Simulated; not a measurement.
# Twisted graphene double bilayer, 21.79° (56 atoms): cheaper and dearer calculations compared, part 3 of 3

One fixed geometry of twisted graphene double bilayer, 21.79° (56 atoms) is solved on a ladder of settings.

Kohn-Sham DFT, PBE+D3(BJ), PAW (set soft_2), plane waves.

The cell: 56 C. The cell is under 6 Å thick along two periodic directions.

So far. Step 6 (K-mesh 4×4×1): Forces differ from the reference by 14 meV/Å r.m.s.; the energy by -10 meV/atom. It took 33 s and 8 cycles; the reference's time can't be set against it, since the two runs asked for unlike analyses. Step 7 (Other settings): Forces differ from the reference by 0.035 meV/Å r.m.s.; the energy by +0.20 meV/atom. It took 34 s and 40 cycles; the reference's time can't be set against it, since the two runs asked for unlike analyses.

## 9. The reference in detail (continued)

Valence density in the ca plane at fractional y = 0.048, with atoms of C within 0.2 Å of it. It is the smooth field of the valence electrons, not physical close to the nuclei.

Ten even steps from '0' (0.0 e/Å³) to '9' (1.9 e/Å³), each cell a mean:
```
01221000013795200001222100001476200000000000
12563100002453100002464200000122100000000000
14895100001222000003797300000010000000000000
13663100001232000003797300000010000000000000
01332000002453100002696200000232100000000000
01221000003795200002696200001476200000000000
02332000002685100002697300002698310000000000
13674100001332100002697200001586310000000000
14895100000111000001464200001365200000000000
14885100000111000001232100001355200000000000
13884100001232100001222100001476200000000000
14895100002675100001343100002597310000000000
14895200013796200002586200001476200000000000
14885100013796200002696200001354200000000000
02442100003795200001353100001365200000000000
01111000013795200000111000002586310000000000
00110000013796200000111000002698310000000000
```
Columns run along c (16.0 Å, from fractional 0.25 to 0.92 of the cell), rows up along a (6.5 Å). Atoms in or near the plane, at fractional coordinates: C at (0.29, 0.24), C at (0.43, 0.24), C at (0.57, 0.81).

ELF in the ca plane at fractional y = 0.048, with atoms of C within 0.2 Å of it. It is the smooth field of the valence electrons, not physical close to the nuclei.

Values, 9 rows by 16 columns, each cell a mean:
```
0.43 0.51 0.10 0.41 0.75 0.39 0.12 0.45 0.37 0.06 0.43 0.51 0.19 0.01 0.00 0.00
0.69 0.76 0.20 0.18 0.42 0.17 0.25 0.41 0.52 0.08 0.06 0.07 0.02 0.00 0.00 0.00
0.35 0.41 0.08 0.36 0.64 0.33 0.24 0.79 0.68 0.09 0.36 0.44 0.15 0.01 0.00 0.00
0.47 0.55 0.11 0.41 0.79 0.38 0.24 0.55 0.57 0.12 0.57 0.55 0.33 0.02 0.00 0.00
0.63 0.62 0.22 0.09 0.20 0.08 0.18 0.68 0.55 0.08 0.55 0.67 0.23 0.01 0.00 0.00
0.69 0.75 0.21 0.19 0.40 0.18 0.08 0.37 0.28 0.07 0.60 0.70 0.27 0.01 0.00 0.00
0.56 0.48 0.22 0.44 0.36 0.42 0.19 0.69 0.58 0.10 0.63 0.74 0.28 0.01 0.00 0.00
0.50 0.52 0.15 0.48 0.76 0.45 0.17 0.69 0.56 0.08 0.53 0.65 0.22 0.01 0.00 0.00
0.12 0.15 0.03 0.47 0.56 0.45 0.03 0.15 0.11 0.07 0.57 0.56 0.32 0.02 0.00 0.00
```
Columns run along c (16.0 Å, from fractional 0.25 to 0.92 of the cell), rows up along a (6.5 Å). Atoms in or near the plane, at fractional coordinates: C at (0.29, 0.24), C at (0.43, 0.24), C at (0.57, 0.81).

Intrinsic-atomic-orbital charges run from -0.00 to +0.00 e. Within 0.4 eV of the Fermi level the largest share is C p (100 % of the projected weight). The potential stands 4.25 eV above the Fermi level over the upper face and 4.25 eV under the lower one, a reading of the work function, with no dipole correction.

## 10. Distances and neighbours

These statistics describe the geometry on which the runs were made.

Normalised to the volume that the atoms fill. Pair distribution function in bins of 0.1 Å:

| r (Å) | total |
| --- | --- |
| 1.35 | 0.00 |
| 1.45 | 9.33 |
| 1.55 | 0.00 |
| 1.65 | 0.00 |
| 1.75 | 0.00 |
| 1.85 | 0.00 |
| 1.95 | 0.00 |
| 2.05 | 0.00 |
| 2.15 | 0.00 |
| 2.25 | 0.00 |
| 2.35 | 0.00 |
| 2.45 | 6.19 |
| 2.55 | 0.00 |
| 2.65 | 0.00 |
| 2.75 | 0.00 |
| 2.85 | 2.37 |
| 2.95 | 0.00 |
| 3.05 | 0.00 |
| 3.15 | 0.00 |
| 3.25 | 0.00 |
| 3.35 | 0.30 |
| 3.45 | 0.28 |
| 3.55 | 0.16 |
| 3.65 | 2.40 |
| 3.75 | 2.76 |
| 3.85 | 0.36 |
| 3.95 | 0.13 |
| 4.05 | 0.12 |
| 4.15 | 1.36 |
| 4.25 | 2.07 |
| 4.35 | 0.18 |
| 4.45 | 1.66 |
| 4.55 | 0.20 |
| 4.65 | 0.25 |
| 4.75 | 0.12 |
| 4.85 | 0.17 |
| 4.95 | 1.56 |
| 5.05 | 2.53 |
| 5.15 | 1.60 |
| 5.25 | 0.10 |
| 5.35 | 0.14 |
| 5.45 | 0.80 |
| 5.55 | 0.13 |
| 5.65 | 0.71 |

Bonds by pair of elements; cutoffs follow the first minimum of g(r), held within bounds set by covalent radii, and pairs that aren't listed don't count as bonded:

| pair A-B | cutoff (Å) | bonds | mean length (Å) | spread (Å) | shortest (Å) | B about A | A about B |
| --- | --- | --- | --- | --- | --- | --- | --- |
| C-C | 1.82 | 84 | 1.42 | 0 | 1.42 | 3 | 3 |

How many atoms have how many bonded neighbours:

| element | mean | 3 |
| --- | --- | --- |
| C | 3 | 56 |

Counting bonds as in the table, all C atoms have 3 bonded neighbours.

A closer look about C54, picked at random: 10 atoms, nearest first, numbered in the order of the input, with positions taken from that point.

| atom | x | y | z | distance (Å) | bonds | intrinsic-atomic-orbital charge (e) | Fx | Fy | Fz (eV/Å) |
| --- | --- | --- | --- | --- | --- | --- | --- | --- | --- |
| C54 | 0.00 | 0.00 | 0.00 | 0.00 | 3 | 0.00 | 0.001 | 0.000 | 0.027 |
| C53 | -0.46 | 1.34 | 0.00 | 1.42 | 3 | 0.00 | 0.000 | 0.001 | -0.046 |
| C51 | -0.93 | -1.07 | 0.00 | 1.42 | 3 | 0.00 | -0.001 | 0.000 | -0.049 |
| C55 | 1.39 | -0.27 | 0.00 | 1.42 | 3 | 0.00 | 0.000 | 0.000 | -0.044 |
| C44 | 2.32 | 0.81 | 0.00 | 2.46 | 3 | 0.00 | 0.000 | -0.001 | 0.027 |
| C48 | -2.32 | -0.81 | 0.00 | 2.46 | 3 | 0.00 | 0.000 | 0.001 | 0.029 |
| C56 | 1.86 | -1.61 | 0.00 | 2.46 | 3 | 0.00 | 0.000 | 0.000 | 0.027 |
| C50 | -1.86 | 1.61 | 0.00 | 2.46 | 3 | 0.00 | 0.000 | 0.000 | 0.026 |
| C52 | -0.46 | -2.42 | 0.00 | 2.46 | 3 | 0.00 | 0.000 | -0.001 | 0.029 |
| C46 | 0.46 | 2.42 | 0.00 | 2.46 | 3 | 0.00 | -0.001 | 0.000 | 0.029 |

The column of bonds counts only the pairs C-C within 1.82 Å; other neighbours, such as metal atoms beside each other in a compound, aren't counted, and periodic images can show an atom twice.

## 11. Results

```json
{
 "free energy per atom": "-251.0600 eV/atom",
 "r.m.s. force component": "0.02493 eV/Å",
 "potential in mid-vacuum, over the Fermi level": "4.254 eV",
 "wall time of the 6 DFT runs": "3 min"
}
```

In words: Among the changes of functional, dispersion, potentials or spin set against this reference, functional BLYP+D3(BJ) moves the forces most, by 9.3 meV/Å r.m.s. Among numerical settings the force difference runs from 0.035 meV/Å (scf.initial_density.chi_scale = 0.3, scf.occupations.method = "methfessel_paxton" and scf.occupations.width = 0.005) to 14 meV/Å (k-mesh 4×4×1).

In the run with isolated slab (cell lengthened by the program): the potential stands 4.25 eV above the Fermi level over the upper face and 4.25 eV under the lower one, a reading of the work function. In the reference run: no gap is quoted, since levels at the Fermi energy are partly filled. The potential stands 4.25 eV above the Fermi level over the upper face and 4.25 eV under the lower one, a reading of the work function, with no dipole correction. Counting bonds as in the table, all C atoms have 3 bonded neighbours.

Measured cost of this study's runs, whether or not they are used above (SCF and DOS, C, 56 atoms, cutoff 420 eV), all on 4 threads of Arm Neoverse V2, shared host:

| level | k-mesh | runs | wall time |
| --- | --- | --- | --- |
| PBE+D3(BJ) | 3×3×1 | 3 | 22 to 49 s each |
| PBEsol+D3(BJ) | 3×3×1 | 1 | 20 s |
| BLYP+D3(BJ) | 3×3×1 | 1 | 22 s |
| PBE+D3(BJ) | 4×4×1 | 1 | 33 s |

[Logs are printed without paths, hosts, clocks, repeated set-up lines and the standing remarks that a program may print on its own settings, such as how far it seeks lower states.]

[Hosts, paths, dates, database ids (printed as entryN), source tags and the programs' standing remarks are cut or masked in the printed files.]
